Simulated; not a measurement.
# The 1T-ZrSe2 bilayer (AA) under a gate, part 2 of 3

How does the 1T-ZrSe2 bilayer (AA) take up charge from its gate?

Plane-wave DFT, PBE-D3(BJ), built-in PAW.

So far. Step 2 (Relaxation): The lattice constant a goes from 3.800 to 3.745 Å.

### 3. Gated layer, added electrons 0, start network

The slab is cut off from its images along the normal. A charged sheet stands for each gate, the layer takes the opposite charge, and a barrier ahead of the sheet keeps electrons from leaking to it. The uncharged case sets the zero; a dense mesh is needed because few carriers fill a small part of the zone.

The cell differs from the one that the last finished run ended in (c 51.027 → 49.249 Å).

input.yaml

```yaml
crystal:
  lattice:
    - [3.7449178351, 0.0, 0.0]
    - [-1.8724589175, 3.2431939803, 0.0]
    - [0.0, 0.0, 49.2492018642]
  atoms:
    - { symbol: Se, position: [0.6666666667, 0.3333333333, 0.4060979517] }
    - { symbol: Zr, position: [0.0, 0.0, 0.4385575686] }
    - { symbol: Se, position: [0.3333333333, 0.6666666667, 0.4709377338] }
    - { symbol: Se, position: [0.6666666667, 0.3333333333, 0.5290622662] }
    - { symbol: Zr, position: [0.0, 0.0, 0.5614424314] }
    - { symbol: Se, position: [0.3333333333, 0.6666666667, 0.5939020483] }
  periodic: [true, true, false]
  symmetry: { detect: true }
kpoints:
  mp_grid: { grid: [42, 42, 1] }
  band_path:
    path: [[0, 0, 0], [0.5, 0, 0], [0.33333333, 0.33333333, 0], [0, 0, 0]]
    npoints: 16
hamiltonian:
  xc: pbe
  dispersion: d3bj
scf:
  occupations: { method: fermi_dirac, width: 0.02585 }
  convergence: { dr2_threshold: 1.0e-10 }
output:
  forces: true
  eigenvalues: true
  dos: { projected: true, e_range: [-3, 3], de: 0.01 }
  write_potential: true
  write_density: true
  volumetric_format: npy
  elf: true
external_charges:
  - { charge: 0, barrier: 10, axis: 3, height: 32.749, sigma: 0.25 }
```

On the command line:

```console
> dft run input.yaml --threads 4 --pin off --max-ram 16384MiB --backend cpu --events-out ev --progress --plain --runs-dir out
```

Numbers of over 12 decimals in the logs are rounded to 6 here.

The log of the run:

```text
[...]
Crystal: 6 atoms, lattice volume = 598.156 Å³
Basis set: ecut = 420 eV, 11709 PW (Γ), exchange–correlation on 54×54×720 points (8 copies of the dense FFT grid, shifted against one another)
Bands: 53, of which v1, the nominal top of the filled ones, is band 44 counted from 1 (43 counted from 0)
Symmetry: 6 space group operations
k-points: 169 of 1764 (time reversal used)
[...]
SCF iter   1: F=—  HF=-30254.078116 eV  |F-HF|=—  |Δ(HF+E_count)|=         —  Δρ=7.87e-4  dr2=2.81e-2  ethr=1.77e-3  ⟨swp⟩=13.3  Hψ=47710  notcnv=0  defer=50
[...]
SCF iter  13: F=-30254.072121 eV  HF=-30254.072121 eV  |F-HF|=2.33e-10  |Δ(HF+E_count)|=   1.27e-9  Δρ=8.72e-8  dr2=6.43e-11  ethr=1.00e-12  ⟨swp⟩=21.2  Hψ=71379  notcnv=0
SCF 1 converged in 13 iterations: F = -30254.072121 eV  dr2 = 6.43e-11
[...]
NSCF: frozen V_eff on 49 k-points
WARN: The output density's exchange-correlation potential varies sharply where the density is thin. Do not read a vacuum level from v_tot or v_xc, or from such a field of the output density. On a cell that repeats whose density bears no net charge and no dipole along the vacuum's axis use v_es (v_loc + v_h of the components); under efield.dipole_correction with no amplitude use v_es + v_field, which holds any externa [...]
SCF converged after 13 iterations
Free energy (F): -30254.072121 eV
[...]
Internal energy: -30254.072096 eV  (E = F + TS)
E sigma→0 (E₀):  -30254.072108 eV
Entropy (-TS):   -0.000025 eV (-0.004 meV/atom)
Fermi energy:    -5.361035 eV
[...]
--- Forces (eV/Å), atoms and charges each counted from 1 ---
  atom   1  Se     0.00000000     0.00000000     0.00133757
  atom   2  Zr    -0.00000000    -0.00000000    -0.00057330
  atom   3  Se     0.00000000    -0.00000000    -0.00160634
  atom   4  Se    -0.00000000     0.00000000     0.00119442
  atom   5  Zr    -0.00000000     0.00000000     0.00048306
  atom   6  Se    -0.00000000    -0.00000000    -0.00704459
  external charge   1     0.00000000     0.00000000     0.00621037
  max |Σ_I F_I| component, the external charges' with the atoms': 1.20e-6 eV/Å
--- Band table (eV; the first three rows and the last of 169) ---
  k-point 0: bands = [... 40 lower, -5.6052, -5.6052, -5.4763, -5.4763, -4.4171, -4.4171, -4.3977, -4.3977, ... 5 higher]
  k-point 1: bands = [... 40 lower, -5.6654, -5.6331, -5.5388, -5.5029, -4.4017, -4.3894, -4.3791, -4.3668, ... 5 higher]
  k-point 2: bands = [... 40 lower, -5.8172, -5.7085, -5.7051, -5.5750, -4.3715, -4.3471, -4.3115, -4.2854, ... 5 higher]
  k-point 168: bands = [... 40 lower, -7.8074, -7.6355, -7.6351, -7.4054, -3.6038, -3.5744, -3.2515, -3.2513, ... 5 higher]
```

Run time: 4.4 min. Hardware: 4 threads of Arm Neoverse V1, shared host; peak memory 3.4 GiB.

The column dr2 measures how far the density is from self-consistency, as an energy; F and HF (Harris–Foulkes) agree once it is small.

This step gave:

* gap along the path: 0.2668 eV
* smallest direct gap along the path: 1.059 eV
* gap, the smaller of path and mesh: 0.2668 eV
* potential beyond the upper barrier and gate, less the barrier, from the Fermi level: 5.348 eV

Running mean over a fixed 2.6 Å (it still follows the layers) of the planar mean; beyond a gate it holds the 10 eV model barrier. The electron's electrostatic potential energy less the Fermi level by z:

```
z (Å)  electron's electrostatic potential energy less the Fermi level (eV)
    4                                                                 5.37
    5                                                                 5.37
    6                                                                 5.37
    7                                                                 5.37
    8                                                                 5.37
    9                                                                 5.37
   10                                                                 5.37
   11                                                                 5.37
   12                                                                 5.37
   13                                                                 5.37
   14                                                                 5.37
   15                                                                 5.37
   16                                                                 5.37
   17                                                                 5.34
   18                                                                 4.69
   19                                                                 1.82
   20                                                                -2.57
   21                                                                -7.30
   22                                                                -7.59
   23                                                                -3.91
   24                                                                0.481
   25                                                                0.832
   26                                                                -2.37
   27                                                                -7.25
   28                                                                -7.61
   29                                                                -4.16
   30                                                                0.911
   31                                                                 4.12
   32                                                                 7.41
   33                                                                 11.3
   34                                                                 14.9
   35                                                                 15.3
   36                                                                 15.3
   37                                                                 15.3
   38                                                                 15.3
   39                                                                 15.3
   40                                                                 15.3
   41                                                                 15.3
   42                                                                 15.3
   43                                                                 15.3
   44                                                                 15.3
   45                                                                 15.3
```

The density of states has structure finer than the step of the table below, so its rows give means over 0.1 eV, whole bins alone (the curve runs from -3 to 2.15 eV). Peaks (eV: height): -2.82: 11.9, -2.76: 18.2, -2.59: 27.5, -2.34: 7.97, -1.40: 9.22, -1.18: 8.43, 1.11: 7.42.

Table of density of states by energy, zero at the Fermi level of the run, which the smearing sets inside the gap; means over each step:

```
energy (eV)  density of states (states/eV a cell)
       -2.9                                  4.10
       -2.8                                  9.64
       -2.7                                  15.7
       -2.6                                  20.4
       -2.5                                  11.8
       -2.4                                  4.62
       -2.3                                  6.33
       -2.2                                  3.42
       -2.1                                  3.83
       -2.0                                  5.57
       -1.9                                  5.63
       -1.8                                  5.15
       -1.7                                  4.79
       -1.6                                  5.21
       -1.5                                  5.98
       -1.4                                  7.99
       -1.3                                  5.29
       -1.2                                  7.26
       -1.1                                  4.62
       -1.0                                  2.35
       -0.9                                  2.12
       -0.8                                  2.04
       -0.7                                  2.23
       -0.6                                  2.79
       -0.5                                 0.889
       -0.4                                 0.588
       -0.3                                 0.506
       -0.2                                 0.252
       -0.1                                0.0532
        0.0                                     0
        0.1                               0.00567
        0.2                                 0.866
        0.3                                  1.73
        0.4                                  2.18
        0.5                                  2.38
        0.6                                  2.58
        0.7                                  2.82
        0.8                                  3.12
        0.9                                  3.58
        1.0                                  5.52
        1.1                                  5.51
        1.2                                  3.74
        1.3                                  2.83
        1.4                                  2.88
        1.5                                  3.32
        1.6                                  3.74
        1.7                                  3.89
        1.8                                  3.58
        1.9                                  3.90
        2.0                                  4.34
        2.1                                  4.82
```

Projected DOS per atom over height of the atomic layer and energy from the Fermi level. Layers: Se Zr Se Se Zr Se from below.

Ten even steps from '0' (0.00 states/eV) to '9' (2.94 states/eV), each cell a mean:
```
050050
040040
040040
030030
070070
040040
030030
020020
000000
000000
000000
101101
101101
202202
414414
514415
313313
413314
212212
434434
999999
333333
```
Columns: height of the atomic layer (Å) from 20 to 29.2 (not evenly spaced); rows upwards: energy from the Fermi level (eV) from -2.98 to 2.12.

Electronic bands along the path, in eV, zero at the Fermi level of the run, which the smearing sets inside the gap:

```
  point  band 41  band 42  band 43  band 44  band 45  band 46  band 47  band 48
      Γ    -0.24    -0.24    -0.12    -0.12     0.94     0.94     0.96     0.96
halfway    -1.28    -1.23    -1.06    -0.83     0.60     0.66     2.05     2.11
      M    -2.09    -1.40    -1.35    -1.12     0.15     0.27     2.53     2.53
halfway    -2.45    -2.16    -1.91    -1.65     0.94     1.14     2.44     2.47
      K    -2.45    -2.27    -2.27    -2.04     1.76     1.79     2.11     2.11
halfway    -1.94    -1.94    -1.16    -0.99     1.14     1.26     1.54     1.73
      Γ    -0.24    -0.24    -0.12    -0.12     0.94     0.94     0.96     0.96
```

ELF in the ca plane at fractional y = 0.000, with atoms of Zr within 0.2 Å of it. It is the smooth field of the valence electrons, not physical close to the nuclei.

Ten even steps from '0' (0.00) to '9' (0.78), each cell a mean:
```
00000000000000000001117968920100000010298697
00000000000000000123324899523321001233259984
00000000000000002467753233247763003677423323
00000000000000024789986312589985115899852136
00000000000000135899998424799986116899974248
00000000000000125799997423689985115899863247
00000000000000013578874211368874114788631124
00000000000000001245532576325542002455236752
00000000000000000012116999821210000121289996
00000000000000000000018826930000000000396288
```
Columns run along c (16.0 Å, from fractional 0.26 to 0.58 of the cell), rows up along a (3.7 Å). Atoms in or near the plane, at fractional coordinates: Zr at (0.44, 0.00), Zr at (0.56, 0.00).

Electrostatic potential energy in the ca plane at fractional y = 0.000, with atoms of Zr within 0.2 Å of it. With pseudopotentials it is smooth inside the atoms' cores, unlike the true potential.

Ten even steps from '0' (-69 eV) to '9' (0 eV), each cell a mean:
```
99999999999999999999984000378999999998730004
99999999999999999999987423689999999999863247
99999999999999999999998777889999999999887778
99999999999999999999999988999999999999998899
99999999999999999998899999998899999988999999
99999999999999999999899999998899999988999999
99999999999999999999998888899999999999988888
99999999999999999999987655789999999999875567
99999999999999999999985201479999999999741025
99999999999999999999974000278999999998720004
```
Columns run along c (16.0 Å, from fractional 0.26 to 0.58 of the cell; values clipped at the 3rd and 97th percentile), rows up along a (3.7 Å). Atoms in or near the plane, at fractional coordinates: Zr at (0.44, 0.00), Zr at (0.56, 0.00).

Valence density in the ca plane at fractional y = 0.000, with atoms of Zr within 0.2 Å of it. It is the smooth field of the valence electrons, not physical close to the nuclei.

Ten steps, logarithmic in the rise over the least value, from '0' (0.0 e/Å³) to '9' (3.9 e/Å³), each cell a mean:
```
00000000000000000012247999853211001123589997
00000000000000000122336888643221111223468886
00000000000000000123444555444332112334445554
00000000000000001234444333444432222344443334
00000000000000001244544333445543223455443334
00000000000000001234544333445443223445443334
00000000000000001234444444444432112344444444
00000000000000000123345677543321111233457765
00000000000000000112247999743211001123479997
00000000000000000011248999852211001122589998
```
Columns run along c (16.0 Å, from fractional 0.26 to 0.58 of the cell), rows up along a (3.7 Å). Atoms in or near the plane, at fractional coordinates: Zr at (0.44, 0.00), Zr at (0.56, 0.00).

The gap, the smaller of path and mesh, is 0.267 eV.

### 4. Gated layer, added electrons 1×10¹³ per cm², start atoms

input.yaml, the sections that differ from step 3:

```yaml
total_charge: -0.012145
kpoints:
  mp_grid: { grid: [42, 42, 1] }
output:
  forces: true
  eigenvalues: true
  write_potential: true
  write_density: true
  volumetric_format: npy
external_charges:
  - { charge: 0, barrier: 10, axis: 3, height: 32.749, sigma: 0.25 }
  - { charge: 0.012145, axis: 3, height: 34.249, sigma: 0.5 }
# crystal, hamiltonian, scf: as in step 3
```

The log of the run:

```text
[...]
Crystal: 6 atoms, lattice volume = 598.156 Å³
Basis set: ecut = 420 eV, 11709 PW (Γ), exchange–correlation on 54×54×720 points (8 copies of the dense FFT grid, shifted against one another)
Bands: 53, of which v1, the nominal top of the filled ones, is band 44 counted from 1 (43 counted from 0)
Symmetry: 6 space group operations
k-points: 169 of 1764 (time reversal used)
[...]
SCF iter   1: F=—  HF=-30255.021818 eV  |F-HF|=—  |Δ(HF+E_count)|=         —  Δρ=1.90e-2  dr2=3.24e0  ethr=3.10e-3  ⟨swp⟩=14.7  Hψ=47865  notcnv=0
[...]
SCF iter  14: F=-30254.131550 eV  HF=-30254.131550 eV  |F-HF|=1.02e-9  |Δ(HF+E_count)|=   4.22e-9  Δρ=9.93e-8  dr2=8.85e-11  ethr=1.00e-12  ⟨swp⟩=25.5  Hψ=75889  notcnv=0
SCF 1 converged in 14 iterations: F = -30254.131550 eV  dr2 = 8.85e-11
[...]
SCF converged after 14 iterations
Free energy (F): -30254.131550 eV
[...]
Internal energy: -30254.130684 eV  (E = F + TS)
E sigma→0 (E₀):  -30254.131117 eV
Entropy (-TS):   -0.000866 eV (-0.144 meV/atom)
Fermi energy:    -4.867020 eV
[...]
--- Forces (eV/Å), atoms and charges each counted from 1 ---
  atom   1  Se    -0.00000000     0.00000000     0.00255143
  atom   2  Zr    -0.00000000    -0.00000000    -0.00703021
  atom   3  Se     0.00000000    -0.00000000     0.00396983
  atom   4  Se    -0.00000000     0.00000000     0.01176299
  atom   5  Zr    -0.00000000     0.00000000    -0.03594088
  atom   6  Se     0.00000000    -0.00000000     0.01883778
  external charge   1     0.00000000     0.00000000     0.00694529
  external charge   2     0.00000000     0.00000000    -0.00109846
  max |Σ_I F_I| component, the external charges' with the atoms': 2.23e-6 eV/Å
--- Band table (eV; the first three rows and the last of 169) ---
  k-point 0: bands = [... 40 lower, -5.2530, -5.2530, -5.1163, -5.1163, -4.0710, -4.0710, -4.0249, -4.0249, ... 5 higher]
  k-point 1: bands = [... 40 lower, -5.3132, -5.2809, -5.1787, -5.1430, -4.0548, -4.0425, -4.0072, -3.9949, ... 5 higher]
  k-point 2: bands = [... 40 lower, -5.4656, -5.3560, -5.3447, -5.2151, -4.0244, -3.9758, -3.9639, -3.9145, ... 5 higher]
  k-point 168: bands = [... 40 lower, -7.4451, -7.2846, -7.2713, -7.0483, -3.2551, -3.2040, -2.8988, -2.8922, ... 5 higher]
```

It took 4.3 min on 4 threads; peak memory 3.4 GiB; 17 min of CPU time.

Numbers from this step:

* energy at zero smearing: -30254.1311 eV
* potential beyond the upper barrier and gate, less the barrier, from the Fermi level: 4.474 eV

Against the uncharged case this takes +0.87 V.

### 5. Gated layer, added electrons 3×10¹³ per cm², start atoms

Edit input.yaml of step 4 so:

```diff
@@ -14,3 +14,3 @@
   symmetry: { detect: true }
-total_charge: -0.012145
+total_charge: -0.036436
 kpoints:
@@ -31,2 +31,2 @@
   - { charge: 0, barrier: 10, axis: 3, height: 32.749, sigma: 0.25 }
-  - { charge: 0.012145, axis: 3, height: 34.249, sigma: 0.5 }
+  - { charge: 0.036436, axis: 3, height: 34.249, sigma: 0.5 }
```

The log of the run:

```text
[...]
Crystal: 6 atoms, lattice volume = 598.156 Å³
Basis set: ecut = 420 eV, 11709 PW (Γ), exchange–correlation on 54×54×720 points (8 copies of the dense FFT grid, shifted against one another)
Bands: 53, of which v1, the nominal top of the filled ones, is band 44 counted from 1 (43 counted from 0)
Symmetry: 6 space group operations
k-points: 169 of 1764 (time reversal used)
[...]
--- Band table (eV; the first three rows and the last of 169) ---
  k-point 0: bands = [... 40 lower, -4.5568, -4.5568, -4.3978, -4.3978, -3.3742, -3.3742, -3.2930, -3.2930, ... 5 higher]
  k-point 1: bands = [... 40 lower, -4.6170, -4.5843, -4.4600, -4.4244, -3.3580, -3.3457, -3.2757, -3.2634, ... 5 higher]
  k-point 2: bands = [... 40 lower, -4.7700, -4.6588, -4.6254, -4.4966, -3.3280, -3.2673, -3.2446, -3.1834, ... 5 higher]
  k-point 168: bands = [... 40 lower, -6.7312, -6.5766, -6.5506, -6.3371, -2.5570, -2.4731, -2.1962, -2.1842, ... 5 higher]
[key lines of the parts left out:]
SCF converged after 14 iterations
Free energy (F): -30254.224698 eV
Fermi energy:    -4.125290 eV
```

Run time: 4.1 min. Hardware: 4 threads; peak memory 3.4 GiB.

Against the uncharged case this takes +2.35 V.

### 6. Gated layer, added electrons 6×10¹³ per cm², start atoms

Edit input.yaml of step 5 so:

```diff
@@ -14,3 +14,3 @@
   symmetry: { detect: true }
-total_charge: -0.036436
+total_charge: -0.072873
 kpoints:
@@ -31,2 +31,2 @@
   - { charge: 0, barrier: 10, axis: 3, height: 32.749, sigma: 0.25 }
-  - { charge: 0.036436, axis: 3, height: 34.249, sigma: 0.5 }
+  - { charge: 0.072873, axis: 3, height: 34.249, sigma: 0.5 }
```

The log of the run:

```text
[...]
Crystal: 6 atoms, lattice volume = 598.156 Å³
Basis set: ecut = 420 eV, 11709 PW (Γ), exchange–correlation on 54×54×720 points (8 copies of the dense FFT grid, shifted against one another)
Bands: 53, of which v1, the nominal top of the filled ones, is band 44 counted from 1 (43 counted from 0)
Symmetry: 6 space group operations
k-points: 169 of 1764 (time reversal used)
[...]
--- Band table (eV; the first three rows and the last of 169) ---
  k-point 0: bands = [... 40 lower, -3.5249, -3.5249, -3.3348, -3.3348, -2.3303, -2.3303, -2.2212, -2.2212, ... 5 higher]
  k-point 1: bands = [... 40 lower, -3.5849, -3.5520, -3.3969, -3.3614, -2.3145, -2.3021, -2.2040, -2.1917, ... 5 higher]
  k-point 2: bands = [... 40 lower, -3.7384, -3.6255, -3.5620, -3.4336, -2.2854, -2.2245, -2.1732, -2.1119, ... 5 higher]
  k-point 168: bands = [... 40 lower, -5.6759, -5.5218, -5.4863, -5.2828, -1.5124, -1.4015, -1.1538, -1.1384, ... 5 higher]
[key lines of the parts left out:]
SCF converged after 13 iterations
Free energy (F): -30254.303009 eV
Fermi energy:    -3.044910 eV
```

The job ended after 4.1 min (4 threads; peak memory 3.4 GiB).

Against the uncharged case this takes +4.50 V.

(Continued in part 3 of 3.)

[Logs are printed without paths, hosts, clocks, repeated set-up lines and the standing remarks that a program may print on its own settings, such as how far it seeks lower states.]

[Hosts, paths, dates, database ids (printed as entryN), source tags and the programs' standing remarks are cut or masked in the printed files.]

[Maps of the electrostatic potential energy from the program leave out the sawtooth potential of an applied field or a dipole correction, so their vacuum need not be flat; planar profiles and work functions include it.]

[The density of states shown here was stored with 400 of the rows of the run's finer table, so its peaks can read low, often by over a quarter, or be missed, and its means over a window can be off by a tenth or more.]
